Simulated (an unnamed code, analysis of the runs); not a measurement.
# linear K chain: one bond drawn out, part 3 of 4

How fast does the current decay across a gap in a linear K chain?

unnamed code; DFT PBE, plane waves, PAW; relaxation of a chain's period (the session's first sound run).

So far, conductance of the junction (G₀): step 4 (the open system, stretch of the bond -0.2 Å) 0.998; step 5 (stretch of the bond 0.3 Å) 0.994.

### Step 6. Conductance and thermopower from T(E)

This step: Landauer integrals over the computed T(E), interpolated linearly between its energies (analysis of the runs above).

Conductance and thermopower are moments of T(E) over the thermal window; sliding the window along E stands for a gate that leaves T(E) rigid.

Numbers from this step:

```
conductance at 300 K, interpolated from T(E) : 0.9937 G₀
thermopower at 300 K                         : -0.03678 μV/K
Lorenz number over L0                        : 0.9988
```

T(E) held rigid; rough near sharp steps of T(E). Conductance at 300 K against shift of the leads' level:

shift of the leads' level (eV), log10 conductance at 300 K (G₀) and a bar from the least value:
```
   -0.700       -2.1 
   -0.600       -0.6 ######################
   -0.500       -0.1 #############################
   -0.350        0.0 ##############################
   -0.250        0.0 ##############################
   -0.150        0.0 ##############################
   -0.050        0.0 ##############################
    0.100        0.0 ##############################
    0.200        0.0 ##############################
    0.300        0.0 ##############################
    0.400        0.0 ##############################
    0.550        0.0 ##############################
    0.650        0.0 ##############################
    0.750        0.0 ##############################
    0.850        0.0 ##############################
    1.000        0.0 ##############################
    1.100        0.0 ##############################
    1.200        0.0 ##############################
    1.300        0.0 ##############################
    1.450       -0.1 ############################
    1.550       -1.1 ##############
    1.650       -0.5 ######################
```

T(E) held rigid; rough near sharp steps of T(E). Table of thermopower at 300 K by shift of the leads' level:

| shift of the leads' level (eV) | thermopower at 300 K (μV/K) |
| --- | --- |
| -0.700 | -472 |
| -0.600 | -166 |
| -0.500 | -23.3 |
| -0.350 | -1.40 |
| -0.250 | -0.565 |
| -0.150 | -0.317 |
| -0.050 | -0.115 |
| 0.100 | 0.0356 |
| 0.200 | 8.0e-4 |
| 0.300 | -0.0661 |
| 0.400 | -0.0934 |
| 0.550 | -0.0712 |
| 0.650 | -0.0563 |
| 0.750 | -0.0498 |
| 0.850 | -0.0450 |
| 1.000 | -0.0310 |
| 1.100 | -0.0171 |
| 1.200 | 0.0262 |
| 1.300 | 0.780 |
| 1.450 | 59.4 |
| 1.550 | 207 |
| 1.650 | -154 |

The two levels move by half the bias each and T(E) is held rigid. Current from the zero-bias T(E) against bias:

| bias (V) | current from the zero-bias T(E) (μA) |
| --- | --- |
| 0.000 | 0 |
| 0.100 | 7.70 |
| 0.200 | 15.4 |
| 0.300 | 23.1 |
| 0.400 | 30.8 |
| 0.500 | 38.4 |
| 0.600 | 46.1 |
| 0.700 | 53.7 |
| 0.800 | 61.3 |
| 0.900 | 68.9 |
| 1.000 | 76.2 |
| 1.100 | 83.1 |
| 1.200 | 88.7 |
| 1.300 | 93.2 |
| 1.400 | 97.1 |
| 1.500 | 101 |
| 1.600 | 105 |
| 1.700 | 109 |
| 1.800 | 113 |
| 1.900 | 116 |
| 2.000 | 120 |

By hand, Mott's formula: S = −(π²k²T/3e) d ln T/dE, and π²k²T/3e = 7.33 μV/K × eV at 300 K. The computed T is 0.993 at -0.075 eV and 0.994 at +0.065 eV, so d ln T/dE ≈ 0.00478 per eV and S ≈ -0.0350 μV/K, against -0.0368 from the integrals.

The thermopower is -0.0368 μV/K. The Lorenz ratio is 1.00, where the Wiedemann-Franz law gives 1. Moving the level by up to 0.1 eV either way gives -0.21 to 0.036 μV/K.

### Step 7. Transmission, stretch of the bond 0.7 Å

This step: DFT PBE, plane waves, PAW; transmission of a junction in a chain (unnamed code).

The bond is now opened by 0.7 Å, the other bonds kept.

The cell differs from the one that the last finished run ended in (c 51.683 → 52.083 Å).

input.yaml reads:

```yaml
crystal:
  lattice:
    - [7.5, 0.0, 0.0]
    - [0.0, 7.5, 0.0]
    - [0.0, 0.0, 52.0831930003]
  atoms:
    - { symbol: K, position: [0.5, 0.5, 0.0] }
    - { symbol: K, position: [0.5, 0.5, 0.08221333] }
    - { symbol: K, position: [0.5, 0.5, 0.164426661] }
    - { symbol: K, position: [0.5, 0.5, 0.246639991] }
    - { symbol: K, position: [0.5, 0.5, 0.328853321] }
    - { symbol: K, position: [0.5, 0.5, 0.411066652] }
    - { symbol: K, position: [0.5, 0.5, 0.506720018] }
    - { symbol: K, position: [0.5, 0.5, 0.588933348] }
    - { symbol: K, position: [0.5, 0.5, 0.671146679] }
    - { symbol: K, position: [0.5, 0.5, 0.753360009] }
    - { symbol: K, position: [0.5, 0.5, 0.835573339] }
    - { symbol: K, position: [0.5, 0.5, 0.91778667] }
kpoints:
  mp_grid: { grid: [1, 1, 3] }
scf:
  occupations: { method: fermi_dirac, width: 0.05 }
hamiltonian:
  xc: pbe
output:
  transmission:
    e_range: [-2, 2]
    de: 0.035
    kmesh: [1, 1]
    reduced_basis: true
    leads: [[11, 0]]
  dos: { projected: true, e_range: [-4, 3] }
  write_potential: true
  write_density: true
  volumetric_format: npy
```

Command:

```sh
$ dft run input.yaml --threads 4 --pin off --max-ram 8192MiB --backend cpu --events-out ev --progress --plain --runs-dir out
```

Numbers of over 12 decimals in the logs are rounded to 6 here.

The log of the run:

```text
[...]
Crystal: 12 atoms, lattice volume = 2929.680 Å³
Basis set: ecut = 420 eV, 57335 PW (Γ)
Bands: 66, of which v1, the nominal top of the filled ones, is band 54 counted from 1 (53 counted from 0)
Symmetry: 16 space group operations
[...]
k-points: 2 of 3
[...]
basis      : 497 plane waves across, 65 finite elements along
  points     : 1, standing for a mesh of 1 x 1
[...]
filled         : 2.2 meV over the level at which it is neutral
    channels       : 1.000000e0 a spin
[...]
junction   : crystal 0 to crystal 0, -2.14 to 45.66 Å
    transmission   : 9.623288e-1 a spin
[...]
conductance    : 1.3240e14 S/m² at 300 K (1.3239e14 on every other energy)
[...]
resistance     : 2.9327e-4 Ω µm² beyond half of each lead's own
[key lines of the parts left out:]
SCF converged after 9 iterations
Free energy (F): -18450.822303 eV
Fermi energy:    -1.483229 eV
```

Run time: 57 s. Hardware: 4 threads of AMD EPYC 7R43, shared host; peak memory 2.5 GiB.

The conductance is 0.961 G₀, with 1 channel a spin open in the lead. The conductance is 0.97 times that of the last run that gave one. The lead's Hamiltonian steps by 1.0 meV, which the program lets pass, though it counts in the error estimate.

### Step 8. Transmission between the leads, stretch of the bond 1.2 Å

The bond is now opened by 1.2 Å, the other bonds kept.

The cell differs from the one that the last finished run ended in (c 52.083 → 52.583 Å).

input.yaml, the sections that differ from step 7:

```yaml
crystal:
  lattice:
    - [7.5, 0.0, 0.0]
    - [0.0, 7.5, 0.0]
    - [0.0, 0.0, 52.5831930003]
  atoms:
    - { symbol: K, position: [0.5, 0.5, 0.0] }
    - { symbol: K, position: [0.5, 0.5, 0.081431585] }
    - { symbol: K, position: [0.5, 0.5, 0.16286317] }
    - { symbol: K, position: [0.5, 0.5, 0.244294755] }
    - { symbol: K, position: [0.5, 0.5, 0.32572634] }
    - { symbol: K, position: [0.5, 0.5, 0.407157925] }
    - { symbol: K, position: [0.5, 0.5, 0.51141049] }
    - { symbol: K, position: [0.5, 0.5, 0.592842075] }
    - { symbol: K, position: [0.5, 0.5, 0.67427366] }
    - { symbol: K, position: [0.5, 0.5, 0.755705245] }
    - { symbol: K, position: [0.5, 0.5, 0.83713683] }
    - { symbol: K, position: [0.5, 0.5, 0.918568415] }
# kpoints, scf, hamiltonian, output: as in step 7
```

The log of the run:

```text
[...]
Crystal: 12 atoms, lattice volume = 2957.805 Å³
Basis set: ecut = 420 eV, 57863 PW (Γ)
Bands: 66, of which v1, the nominal top of the filled ones, is band 54 counted from 1 (53 counted from 0)
Symmetry: 16 space group operations
[...]
k-points: 2 of 3
[...]
basis      : 497 plane waves across, 66 finite elements along
  points     : 1, standing for a mesh of 1 x 1
[...]
filled         : 2.1 meV over the level at which it is neutral
    channels       : 1.000000e0 a spin
[...]
junction   : crystal 0 to crystal 0, -2.14 to 46.16 Å
    transmission   : 8.781641e-1 a spin
[...]
conductance    : 1.2049e14 S/m² at 300 K (1.2046e14 on every other energy)
[...]
resistance     : 1.0399e-3 Ω µm² beyond half of each lead's own
[key lines of the parts left out:]
SCF converged after 9 iterations
Free energy (F): -18450.773170 eV
Fermi energy:    -1.492316 eV
```

It took 65 s on 4 threads; peak memory 2.6 GiB.

The conductance is 0.875 G₀, with 1 channel a spin open in the lead. The conductance is 0.91 times that of the last run that gave one. The lead's Hamiltonian steps by 1.6 meV, which the program lets pass, though it counts in the error estimate.

### Step 9. Transmission, stretch of the bond 1.8 Å

The bond is now opened by 1.8 Å, the other bonds kept.

The cell differs from the one that the last finished run ended in (c 52.583 → 53.183 Å).

input.yaml reads:

```yaml
crystal:
  lattice:
    - [7.5, 0.0, 0.0]
    - [0.0, 7.5, 0.0]
    - [0.0, 0.0, 53.1831930003]
  atoms:
    - { symbol: K, position: [0.5, 0.5, 0.0] }
    - { symbol: K, position: [0.5, 0.5, 0.080512893] }
    - { symbol: K, position: [0.5, 0.5, 0.161025787] }
    - { symbol: K, position: [0.5, 0.5, 0.24153868] }
    - { symbol: K, position: [0.5, 0.5, 0.322051574] }
    - { symbol: K, position: [0.5, 0.5, 0.402564467] }
    - { symbol: K, position: [0.5, 0.5, 0.516922639] }
    - { symbol: K, position: [0.5, 0.5, 0.597435533] }
    - { symbol: K, position: [0.5, 0.5, 0.677948426] }
    - { symbol: K, position: [0.5, 0.5, 0.75846132] }
    - { symbol: K, position: [0.5, 0.5, 0.838974213] }
    - { symbol: K, position: [0.5, 0.5, 0.919487107] }
kpoints:
  mp_grid: { grid: [1, 1, 3] }
scf:
  occupations: { method: fermi_dirac, width: 0.05 }
hamiltonian:
  xc: pbe
output:
  transmission:
    e_range: [-2, 2]
    de: 0.035
    kmesh: [1, 1]
    reduced_basis: true
    leads: [[11, 0]]
  dos: { projected: true, e_range: [-4, 3] }
  write_potential: true
  write_density: true
  volumetric_format: npy
  elf: true
```

The log of the run:

```text
[...]
Crystal: 12 atoms, lattice volume = 2991.555 Å³
Basis set: ecut = 420 eV, 58561 PW (Γ)
Bands: 66, of which v1, the nominal top of the filled ones, is band 54 counted from 1 (53 counted from 0)
Symmetry: 16 space group operations
[...]
k-points: 2 of 3
[...]
basis      : 497 plane waves across, 67 finite elements along
  points     : 1, standing for a mesh of 1 x 1
[...]
filled         : 2.2 meV over the level at which it is neutral
    channels       : 1.000000e0 a spin
[...]
junction   : crystal 0 to crystal 0, -2.14 to 46.76 Å
    transmission   : 7.150425e-1 a spin
[...]
conductance    : 9.7588e13 S/m² at 300 K (9.7527e13 on every other energy)
[...]
resistance     : 2.9874e-3 Ω µm² beyond half of each lead's own
[key lines of the parts left out:]
SCF converged after 10 iterations
Free energy (F): -18450.719681 eV
Fermi energy:    -1.500955 eV
```

The job ended after 65 s (4 threads; peak memory 2.6 GiB).

The transmission, one spin by energy, zero at the Fermi level:

energy (eV), transmission, one spin and a bar:
```
   -2.000      0.000 
   -1.895      0.000 
   -1.790      0.000 
   -1.685      0.000 
   -1.615      0.000 
   -1.510      0.000 
   -1.405      0.000 
   -1.300      0.000 
   -1.195      0.000 
   -1.090      0.000 
   -0.985      0.000 
   -0.915      0.000 
   -0.810      0.000 
   -0.705      0.000 
   -0.600      0.000 
   -0.495      0.165 #####
   -0.390      0.340 ##########
   -0.285      0.478 ##############
   -0.215      0.556 #################
   -0.110      0.668 ####################
   -0.005      0.715 #####################
    0.100      0.694 #####################
    0.205      0.674 ####################
    0.310      0.691 #####################
    0.415      0.734 ######################
    0.485      0.765 #######################
    0.590      0.805 ########################
    0.695      0.841 #########################
    0.800      0.877 ##########################
    0.905      0.913 ###########################
    1.010      0.944 ############################
    1.115      0.969 #############################
    1.185      0.984 ##############################
    1.290      0.999 ##############################
    1.325      0.999 ##############################
    1.395      0.969 #############################
    1.500      0.000 
    1.605      0.000 
    1.710      0.446 #############
    1.815      0.779 #######################
    1.885      0.849 #########################
```

The conductance is 0.708 G₀, with 1 channel a spin open in the lead. The conductance is 0.81 times that of the last run that gave one. The lead's Hamiltonian steps by 2.2 meV, which the program lets pass, though it counts in the error estimate.

### Step 10. Landauer integrals, box 7.5 × 7.5 × 53.2 Å

This step: Landauer integrals over the computed T(E), interpolated linearly between its energies (analysis of the runs above).

Numbers from this step:

- conductance at 300 K, interpolated from T(E): 0.7079 G₀
- thermopower at 300 K: -0.8390 μV/K
- Lorenz number over L0: 0.9731

T(E) held rigid; rough near sharp steps of T(E). Conductance at 300 K against shift of the leads' level:

shift of the leads' level (eV), log10 conductance at 300 K (G₀) and a bar from the least value:
```
   -0.650       -2.3 
   -0.600       -1.6 #########
   -0.550       -1.1 ################
   -0.450       -0.6 ######################
   -0.400       -0.5 ########################
   -0.350       -0.4 #########################
   -0.300       -0.3 ##########################
   -0.200       -0.2 ###########################
   -0.150       -0.2 ###########################
   -0.100       -0.2 ############################
   -0.050       -0.2 ############################
    0.050       -0.2 ############################
    0.100       -0.2 ############################
    0.150       -0.2 ############################
    0.200       -0.2 ############################
    0.300       -0.2 ############################
    0.350       -0.2 ############################
    0.400       -0.1 ############################
    0.450       -0.1 ############################
    0.550       -0.1 #############################
    0.600       -0.1 #############################
    0.650       -0.1 #############################
    0.700       -0.1 #############################
    0.800       -0.1 #############################
    0.850        0.0 #############################
    0.900        0.0 ##############################
    0.950        0.0 ##############################
    1.050        0.0 ##############################
    1.100        0.0 ##############################
    1.150        0.0 ##############################
    1.200        0.0 ##############################
    1.300        0.0 ##############################
    1.350        0.0 ##############################
    1.400       -0.1 #############################
    1.450       -0.2 ############################
    1.550       -1.2 ##############
    1.600       -1.6 ##########
    1.650       -1.0 #################
```

T(E) held rigid; rough near sharp steps of T(E). Table of thermopower at 300 K by shift of the leads' level:

shift of the leads' level (eV), thermopower at 300 K (μV/K) and a bar from the least value:
```
   -0.650       -359 
   -0.550       -126 ###########
   -0.450        -50 ###############
   -0.300        -19 ################
   -0.200        -14 ################
   -0.100         -8 #################
    0.000         -1 #################
    0.100          2 #################
    0.250         -1 #################
    0.350         -4 #################
    0.450         -4 #################
    0.550         -4 #################
    0.650         -3 #################
    0.750         -3 #################
    0.900         -3 #################
    1.000         -2 #################
    1.100         -2 #################
    1.200         -1 #################
    1.300          2 #################
    1.450         73 ####################
    1.550        275 ##############################
    1.650       -215 #######
```

The two levels move by half the bias each and T(E) is held rigid. Current from the zero-bias T(E) against bias:

| bias (V) | current from the zero-bias T(E) (μA) |
| --- | --- |
| 0.000 | 0 |
| 0.100 | 5.47 |
| 0.200 | 10.8 |
| 0.300 | 16.0 |
| 0.400 | 21.0 |
| 0.500 | 25.7 |
| 0.600 | 30.2 |
| 0.700 | 34.6 |
| 0.800 | 38.8 |
| 0.900 | 42.7 |
| 1.000 | 46.4 |
| 1.100 | 49.9 |
| 1.200 | 53.2 |
| 1.300 | 56.4 |
| 1.400 | 59.6 |
| 1.500 | 62.9 |
| 1.600 | 66.3 |
| 1.700 | 69.7 |
| 1.800 | 73.2 |
| 1.900 | 76.8 |
| 2.000 | 80.4 |

The thermopower is -0.839 μV/K. The Lorenz ratio is 0.97, where the Wiedemann-Franz law gives 1. Moving the level by up to 0.1 eV either way gives -7.9 to 2.3 μV/K.

### Step 11. Transmission between the leads, stretch of the bond 2.5 Å

This step: DFT PBE, plane waves, PAW; transmission of a junction in a chain (unnamed code).

The bond is now opened by 2.5 Å, the other bonds kept.

The cell differs from the one that the last finished run ended in (c 53.183 → 53.883 Å).

input.yaml reads:

```yaml
crystal:
  lattice:
    - [7.5, 0.0, 0.0]
    - [0.0, 7.5, 0.0]
    - [0.0, 0.0, 53.8831930003]
  atoms:
    - { symbol: K, position: [0.5, 0.5, 0.0] }
    - { symbol: K, position: [0.5, 0.5, 0.079466945] }
    - { symbol: K, position: [0.5, 0.5, 0.158933891] }
    - { symbol: K, position: [0.5, 0.5, 0.238400836] }
    - { symbol: K, position: [0.5, 0.5, 0.317867781] }
    - { symbol: K, position: [0.5, 0.5, 0.397334726] }
    - { symbol: K, position: [0.5, 0.5, 0.523198328] }
    - { symbol: K, position: [0.5, 0.5, 0.602665274] }
    - { symbol: K, position: [0.5, 0.5, 0.682132219] }
    - { symbol: K, position: [0.5, 0.5, 0.761599164] }
    - { symbol: K, position: [0.5, 0.5, 0.841066109] }
    - { symbol: K, position: [0.5, 0.5, 0.920533055] }
kpoints:
  mp_grid: { grid: [1, 1, 3] }
scf:
  occupations: { method: fermi_dirac, width: 0.05 }
hamiltonian:
  xc: pbe
output:
  transmission:
    e_range: [-2, 2]
    de: 0.035
    kmesh: [1, 1]
    reduced_basis: true
    leads: [[11, 0]]
  dos: { projected: true, e_range: [-4, 3] }
  write_potential: true
  write_density: true
  volumetric_format: npy
```

The log of the run:

```text
[...]
Crystal: 12 atoms, lattice volume = 3030.930 Å³
Basis set: ecut = 420 eV, 59269 PW (Γ)
Bands: 66, of which v1, the nominal top of the filled ones, is band 54 counted from 1 (53 counted from 0)
Symmetry: 16 space group operations
[...]
k-points: 2 of 3
[...]
basis      : 497 plane waves across, 68 finite elements along
  points     : 1, standing for a mesh of 1 x 1
[...]
filled         : 2.3 meV over the level at which it is neutral
    channels       : 1.000000e0 a spin
[...]
junction   : crystal 0 to crystal 0, -2.14 to 47.46 Å
    transmission   : 4.757448e-1 a spin
[...]
conductance    : 6.4444e13 S/m² at 300 K (6.4368e13 on every other energy)
[...]
resistance     : 8.2576e-3 Ω µm² beyond half of each lead's own
[key lines of the parts left out:]
SCF converged after 11 iterations
Free energy (F): -18450.675114 eV
Fermi energy:    -1.508849 eV
```

The job ended after 81 s (4 threads; peak memory 2.6 GiB; 4.7 min of CPU time).

The conductance is 0.468 G₀, with 1 channel a spin open in the lead. The conductance is 0.66 times that of the last run that gave one. The lead's Hamiltonian steps by 2.7 meV, which the program lets pass, though it counts in the error estimate.

(Part 3 of 4 ends here.)

[Logs are printed without paths, hosts, clocks, repeated set-up lines and the standing remarks that a program may print on its own settings, such as how far it seeks lower states.]

[Hosts, paths, dates, database ids (printed as entryN), source tags and the programs' standing remarks are cut or masked in the printed files.]
